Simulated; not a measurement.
**Quasiparticle gap of Ge7F2 (fluorine-terminated (110) film, 7 layers)**

How far does one-shot GW move the PBEsol gap of Ge7F2 (fluorine-terminated (110) film, 7 layers)?

Calculated with an electronic-structure code; PBEsol, then G0W0 on it, plane waves, PAW.

This is a report of a sequence of runs, with most program output left out.

### Step 1. Starting point

The cell holds 18 atoms: 14 Ge and 4 F. Cell: a = 4.001 Å, b = 5.658 Å, c = 56.700 Å, α = 90.0°, β = 90.0°, γ = 90.0°. It derives from Ge. Vacuum lies along c.

The start is a generated structure, not a measured one. The Coulomb interaction is cut off across the vacuum.

The logs state that the PAW files were generated under PBE.

### Step 2. Relaxation

The structure is relaxed first.

This step: DFT, PBEsol, plane waves, PAW; PAW set soft_1.

input.yaml

```yaml
crystal:
  lattice:
    - [4.000810168, 0.0, 0.0]
    - [0.0, 5.658, 0.0]
    - [0.0, 0.0, 56.7]
  atoms:
    - { symbol: Ge, position: [0.0, 0.0, 0.394158461] }
    - { symbol: Ge, position: [0.0, 0.75, 0.4294389738] }
    - { symbol: Ge, position: [0.5, 0.5, 0.4294389738] }
    - { symbol: Ge, position: [0.5, 0.25, 0.394158461] }
    - { symbol: Ge, position: [0.0, 0.0, 0.4647194873] }
    - { symbol: Ge, position: [0.0, 0.75, 0.5] }
    - { symbol: Ge, position: [0.5, 0.5, 0.5] }
    - { symbol: Ge, position: [0.5, 0.25, 0.4647194873] }
    - { symbol: Ge, position: [0.0, 0.0, 0.5352805127] }
    - { symbol: Ge, position: [0.0, 0.75, 0.5705610262] }
    - { symbol: Ge, position: [0.5, 0.5, 0.5705610262] }
    - { symbol: Ge, position: [0.5, 0.25, 0.5352805127] }
    - { symbol: Ge, position: [0.0, 0.0, 0.605841539] }
    - { symbol: Ge, position: [0.5, 0.25, 0.605841539] }
    - { symbol: F, position: [0.0, 0.827601046, 0.369829167] }
    - { symbol: F, position: [0.5, 0.422398954, 0.369829167] }
    - { symbol: F, position: [0.0, 0.827601046, 0.630170833] }
    - { symbol: F, position: [0.5, 0.422398954, 0.630170833] }
  periodic: [true, true, false]
kpoints:
  mp_grid: { grid: [6, 4, 1] }
hamiltonian:
  xc: pbesol
  pseudopotentials: { kind: paw, paw: { folder: soft_1 }, xc_functional: pbe }
scf:
  occupations: { method: fermi_dirac, width: 0.02 }
relax:
  f_tol: 0.02
  max_steps: 100
```

Run with:

```
$ dft run input.yaml --threads 3 --pin off --max-ram 92160MiB --backend cuda --events-out ev --progress --plain --runs-dir out --devices 1 --max-vram 13GiB
```

Elapsed: 19 s, on 1 × NVIDIA H100 80GB HBM3 (shared by 6 runs) with 3 threads of AMD EPYC 7R13 (Zen 3), shared host; peak memory 1.2 GiB; 36 s of CPU time.

The steps of the relaxation:

```tsv
step	energy less that of the first step (eV)	largest force component (eV/Å)
1	0.0000	1.3098
2	-0.1318	0.5640
3	-0.1535	0.3566
4	-0.1848	0.0424
5	-0.1853	0.0034
```

Forces are held to the 8 operations that the run works with; a distortion that breaks them can't arise in this run.

The atoms that moved most (Å):

```tsv
atom	dx	dy	dz	length
F15	0.000	-0.054	-0.019	0.058
F17	0.000	-0.054	0.019	0.058
F16	0.000	0.054	-0.019	0.058
F18	0.000	0.054	0.019	0.058
Ge13	0.000	0.019	0.006	0.020
Ge14	0.000	-0.019	0.006	0.020
Ge1	0.000	0.019	-0.006	0.020
Ge4	0.000	-0.019	-0.006	0.020
```

### Step 3. The PBEsol band structure

Levels along a band path and on the mesh show where this functional puts the band edges.

The cell differs from the one that the last finished run ended in (c 56.700 → 52.800 Å).

input.yaml

```yaml
crystal:
  lattice:
    - [4.000810168, 0.0, 0.0]
    - [0.0, 5.658, 0.0]
    - [0.0, 0.0, 52.8]
  atoms:
    - { symbol: Ge, position: [0.0, 0.0033928893, 0.3862308782] }
    - { symbol: Ge, position: [0.0, 0.7502319534, 0.4241162141] }
    - { symbol: Ge, position: [0.5, 0.4997680466, 0.4241162141] }
    - { symbol: Ge, position: [0.5, 0.2466071107, 0.3862308782] }
    - { symbol: Ge, position: [0.0, 9.71569e-05, 0.4620571897] }
    - { symbol: Ge, position: [0.0, 0.7500229056, 0.5] }
    - { symbol: Ge, position: [0.5, 0.4999770944, 0.5] }
    - { symbol: Ge, position: [0.5, 0.2499028431, 0.4620571897] }
    - { symbol: Ge, position: [0.0, 9.71569e-05, 0.5379428103] }
    - { symbol: Ge, position: [0.0, 0.7502319534, 0.5758837859] }
    - { symbol: Ge, position: [0.5, 0.4997680466, 0.5758837859] }
    - { symbol: Ge, position: [0.5, 0.2499028431, 0.5379428103] }
    - { symbol: Ge, position: [0.0, 0.0033928893, 0.6137691218] }
    - { symbol: Ge, position: [0.5, 0.2466071107, 0.6137691218] }
    - { symbol: F, position: [0.0, 0.8179703255, 0.35985164] }
    - { symbol: F, position: [0.5, 0.4320296745, 0.35985164] }
    - { symbol: F, position: [0.0, 0.8179703255, 0.64014836] }
    - { symbol: F, position: [0.5, 0.4320296745, 0.64014836] }
  periodic: [true, true, false]
kpoints:
  mp_grid: { grid: [6, 4, 1] }
  band_path:
    path: [[0, 0, 0], [0.5, 0, 0], [0.5, 0.5, 0], [0, 0.5, 0], [0, 0, 0]]
    npoints: 10
hamiltonian:
  xc: pbesol
  pseudopotentials: { kind: paw, paw: { folder: soft_1 }, xc_functional: pbe }
scf:
  occupations: { method: fermi_dirac, width: 0.02 }
  n_extra_bands: 10
output:
  eigenvalues: true
  forces: true
  stress: true
  write_density: true
  write_potential: true
  elf: true
  volumetric_format: npy
```

Elapsed: 18 s, on 1 × NVIDIA H100 80GB HBM3 (shared by 6 runs) with 3 threads; peak memory 1.8 GiB; 33 s of CPU time.

Numbers from this step:

| Quantity | Value |
| --- | --- |
| filled bands | 112 |
| gap | 0.3892 eV |
| valence top at | Γ |
| conduction bottom at | Y |
| least direct gap | 0.3931 eV |
| cell height | 52.80 Å |
| thickness between outer atoms | 14.80 Å |
| ionisation potential (top face) | 6.733 eV |
| electron affinity (top face) | 6.344 eV |

Over mesh and path the gap is 0.389 eV, from k = Γ to k = (0.000, 0.500, 0.000). The least direct gap found is 0.393 eV, at k = Γ. The program's warnings for this run: xc potential rough in thin density.

The electronic bands at the labelled points (eV, zero at the top of the highest nominally filled band):

```tsv
point	band 109	band 110	band 111	band 112	band 113	band 114	band 115	band 116
Γ	-0.67	-0.57	-0.16	0.00	0.39	0.81	1.15	1.46
halfway	-1.83	-1.72	-1.69	-1.04	1.04	1.27	1.44	2.02
X	-2.19	-2.19	-1.70	-1.70	1.01	1.01	1.13	1.13
halfway	-2.06	-2.06	-1.62	-1.62	1.48	1.48	1.59	1.59
S	-1.55	-1.55	-1.53	-1.53	0.72	0.72	1.96	1.96
halfway	-1.57	-1.37	-1.32	-1.31	1.57	1.87	2.06	2.13
Y	-1.45	-1.23	-0.91	-0.89	0.39	0.51	1.10	1.12
halfway	-0.88	-0.84	-0.62	-0.60	0.68	0.80	0.95	1.27
Γ	-0.67	-0.57	-0.16	0.00	0.39	0.81	1.15	1.46
```

Valence density in the cb plane at fractional x = 0.000, with atoms of Ge and F within 0.2 Å of it. It is the smooth field of the valence electrons, not physical close to the nuclei.

Ten steps, logarithmic in the rise over the least value, from '0' (0 e/Å³) to '9' (37 e/Å³), each cell a mean:
```
21111112687211111126873222000000000000000000
21222211233212222112333565200000000000000000
11377421111113774211113676200000000000000000
11599621000115996210002564200000000000000000
01377410000013674100001221000000000000000000
00122110000001221100000000000000000000000000
00011000000000110000000000000000000000000000
00000000000000000000000000000000000000000000
00000000000000000000000000000000000000000000
00000000000000000000000000000000000000000000
00000000000000000000000000000000000000000000
00000000010000000000100000000000000000000000
10000001121100000011221000000000000000000000
21000001465210000014652000000000000000000000
31000012798310000127983100000000000000000000
```
Columns run along c (16.0 Å, from fractional 0.48 to 0.78 of the cell), rows up along b (5.7 Å). Atoms in or near the plane, at fractional coordinates: Ge at (0.50, 0.75), Ge at (0.54, 0.00), Ge at (0.58, 0.75), Ge at (0.61, 0.00), F at (0.64, 0.82).

ELF in the cb plane at fractional x = 0.000, with atoms of Ge and F within 0.2 Å of it. It is the smooth field of the valence electrons, not physical close to the nuclei.

Values, 8 rows by 16 columns, each cell a mean:
```
0.62 0.48 0.62 0.28 0.62 0.49 0.64 0.24 0.57 0.65 0.11 0.00 0.00 0.00 0.00 0.00
0.57 0.26 0.57 0.49 0.57 0.26 0.59 0.32 0.67 0.71 0.12 0.00 0.00 0.00 0.00 0.00
0.39 0.28 0.39 0.18 0.40 0.28 0.40 0.10 0.55 0.44 0.04 0.00 0.00 0.00 0.00 0.00
0.22 0.42 0.22 0.03 0.23 0.42 0.23 0.02 0.04 0.03 0.00 0.00 0.00 0.00 0.00 0.00
0.05 0.13 0.05 0.03 0.05 0.13 0.05 0.02 0.01 0.00 0.00 0.00 0.00 0.00 0.00 0.00
0.08 0.02 0.08 0.21 0.08 0.02 0.06 0.23 0.09 0.00 0.00 0.00 0.00 0.00 0.00 0.00
0.28 0.05 0.28 0.43 0.28 0.04 0.23 0.46 0.30 0.02 0.00 0.00 0.00 0.00 0.00 0.00
0.43 0.28 0.43 0.27 0.43 0.28 0.41 0.27 0.27 0.15 0.02 0.00 0.00 0.00 0.00 0.00
```
Columns run along c (16.0 Å, from fractional 0.48 to 0.78 of the cell), rows up along b (5.7 Å). Atoms in or near the plane, at fractional coordinates: Ge at (0.50, 0.75), Ge at (0.54, 0.00), Ge at (0.58, 0.75), Ge at (0.61, 0.00), F at (0.64, 0.82).

### Step 4. G0W0 on the 4×4×1 mesh

G0W0 replaces the xc potential by a self-energy built once from the orbitals of the start. Levels are corrected in the window of bands that the input names, at points of the mesh.

This step: G0W0 on PBEsol, plane waves, PAW; PAW set soft_1.

input.yaml: that of step 3 with these lines changed.

```diff
@@ -26,6 +26,3 @@
 kpoints:
-  mp_grid: { grid: [6, 4, 1] }
-  band_path:
-    path: [[0, 0, 0], [0.5, 0, 0], [0.5, 0.5, 0], [0, 0.5, 0], [0, 0, 0]]
-    npoints: 10
+  mp_grid: { grid: [4, 4, 1] }
 hamiltonian:
@@ -34,11 +31,9 @@
 scf:
-  occupations: { method: fermi_dirac, width: 0.02 }
-  n_extra_bands: 10
-output:
-  eigenvalues: true
-  forces: true
-  stress: true
-  write_density: true
-  write_potential: true
-  elf: true
-  volumetric_format: npy
+  occupations: { method: fixed }
+  convergence: { dr2_threshold: 1.0e-10 }
+gw:
+  n_empty_bands: 1762
+  ecut_chi: 75.0
+  qp_bands: [v4, c4]
+  qp_kpoints: band_edges
+  screening: { model: contour_deformation }
```

Elapsed: 11 min, on 1 × NVIDIA H100 80GB HBM3 (shared by 6 runs) with 3 threads; peak memory 13 GiB.

Numbers from this step:

- bands summed: 1874
- plane waves in the screening matrix: 1705
- q-points in the mesh: 16
- G0W0 gap over the corrected points: 0.8266 eV
- k of the valence top: 0, 0, 0
- k of the conduction bottom: 0, -0.5, 0
- starting gap on the mesh: 0.3823 eV
- Z at the valence top: 0.6808
- Z at the conduction bottom: 0.6873
- least direct G0W0 gap over the corrected points: 1.089 eV

Over 5 of 9 irreducible mesh points the G0W0 gap is 0.827 eV, from k = Γ to k = (0.000, -0.500, 0.000). The PBEsol gap of this run on the mesh is 0.382 eV. The two states that bound the G0W0 gap lie that far apart at the start, so the correction of the gap is 0.827 − 0.382 = +0.445 eV. The start of this run differs from the step before in mesh (6×4×1 and 4×4×1). The program's warnings for this run: subspace factor gpu capped. The program marks 3 of the 40 corrected levels as in doubt (Σc rises), neither edge state among them.

Labels follow the order of the start: v1 is the top filled band, c1 the lowest empty one; levels that stay degenerate share a row, the window can cut a multiplet, doubted levels are not marked in this list, bands outside the window were not corrected, and the list may be a part of the corrected levels. Levels before and after the correction, in eV, zero at the valence-band top of each column:

```tsv
	conduction bottom	valence top
Kohn-Sham	0.38	0.00
G0W0	0.83	0.00
```

```tsv
	level	occupation	energy (eV)
Kohn-Sham	Γ v3	2	-0.569
Kohn-Sham	Γ v2	2	-0.163
Kohn-Sham	Γ v1	2	0.000
Kohn-Sham	Γ c1	0	0.389
Kohn-Sham	Γ c2	0	0.808
Kohn-Sham	Γ c3	0	1.142
Kohn-Sham	(0 -0.5 0) v3	2	-1.240
Kohn-Sham	(0 -0.5 0) v2	2	-0.917
Kohn-Sham	(0 -0.5 0) v1	2	-0.891
Kohn-Sham	(0 -0.5 0) c1	0	0.382
Kohn-Sham	(0 -0.5 0) c2	0	0.508
Kohn-Sham	(0 -0.5 0) c3	0	1.097
G0W0	Γ v3	2	-0.660
G0W0	Γ v2	2	-0.182
G0W0	Γ v1	2	0.000
G0W0	Γ c1	0	1.089
G0W0	Γ c2	0	1.122
G0W0	Γ c3	0	1.483
G0W0	(0 -0.5 0) v3	2	-1.248
G0W0	(0 -0.5 0) v2	2	-1.021
G0W0	(0 -0.5 0) v1	2	-0.993
G0W0	(0 -0.5 0) c1	0	0.827
G0W0	(0 -0.5 0) c2	0	1.004
G0W0	(0 -0.5 0) c3	0	1.571
```

The parts of the quasiparticle energy for the two states that bound the G0W0 gap, in eV on the run's own scale (QP = start + Σx + Σc − Vxc, with Σc at the quasiparticle energy):

```tsv
edge	k	band	start	Σx	Σc	Vxc	Z	QP
valence top	Γ	112	−6.718	−15.934	1.014	−14.713	0.681	−6.926
conduction bottom	(0.000, -0.500, 0.000)	113	−6.336	−10.339	−3.332	−13.908	0.687	−6.099
```

### Step 5. The runs together

Each gap is the least one over the points named; times are wall times on shared hosts, not benchmarks. A G0W0 time includes the run's own self-consistent start. Symmetry makes (0.000, 0.500, 0.000) and (0.000, -0.500, 0.000) one point.

```tsv
level	mesh	files, cutoff	bands summed, screening	points	gap (eV)	valence top	conduction bottom	least direct gap (eV)	time
PBEsol	6×4×1	soft_1 PAW, 420 eV	-	mesh and path	0.389	Γ	(0.000, 0.500, 0.000)	0.393	18 s
G0W0@PBEsol	4×4×1	soft_1 PAW, 420 eV	1874, 75 eV	5 of 9 irreducible mesh points	0.827	Γ	(0.000, -0.500, 0.000)	1.089	11 min
```

### Step 6. Summary of results

```
PBEsol gap over mesh and path                       : 0.389 eV, from k = Γ to k = (0.000, 0.500, 0.000)
G0W0@PBEsol gap over 5 of 9 irreducible mesh points : 0.827 eV, from k = Γ to k = (0.000, -0.500, 0.000)
GW settings                                         : 4×4×1 mesh, 1762 empty bands, screening to 75 eV, PAW set soft_1 files
known limits                                        : finite bands, screening cutoff and k mesh; no spin-orbit coupling in G0W0
```

Over 5 of 9 irreducible mesh points the G0W0 gap is 0.827 eV, from k = Γ to k = (0.000, -0.500, 0.000). The PBEsol gap of this run on the mesh is 0.382 eV. The two states that bound the G0W0 gap lie that far apart at the start, so the correction of the gap is 0.827 − 0.382 = +0.445 eV. The valence state moves by −6.926 − (−6.718) = −0.208 eV and the conduction state by −6.099 − (−6.336) = +0.237 eV, on the run's own scale; how far single levels stand from their limit in bands is not shown. Both edges that PBEsol shows over mesh and path lie at k points where levels were corrected. Levels at other points were not corrected, so a lower G0W0 gap elsewhere in the zone is not ruled out. No second run with other bands and screening cutoff is shown, so the distance to the basis limit is not known. For the G0W0 step: the program's warnings for this run: subspace factor gpu capped. The program marks 3 of the 40 corrected levels as in doubt (Σc rises), neither edge state among them. The G0W0 runs are scalar-relativistic. No pair of G0W0 runs that differ in the mesh alone is shown (4×4×1 is a supercell whose nearest images lie 16 Å apart), so the error from the mesh is not known here. G0W0 is shown with one set of atomic data (soft_1 PAW), so the error from the files is not known here.

[Paths, hosts, dates, memory and timing lines, banners, echoed tables and standing remarks are left out of the program output.]

[Logs are printed without paths, hosts, clocks, repeated set-up lines and the standing remarks that a program may print on its own settings, such as how far it seeks lower states.]

[Runs of the session that timed out or met a known fault of the program may be left out.]

[Cells called generated may have been cut or substituted from an entry of the Crystallography Open Database or the Materials Project.]

[Hosts, paths, dates, database ids (printed as entryN), source tags and the programs' standing remarks are cut or masked in the printed files.]
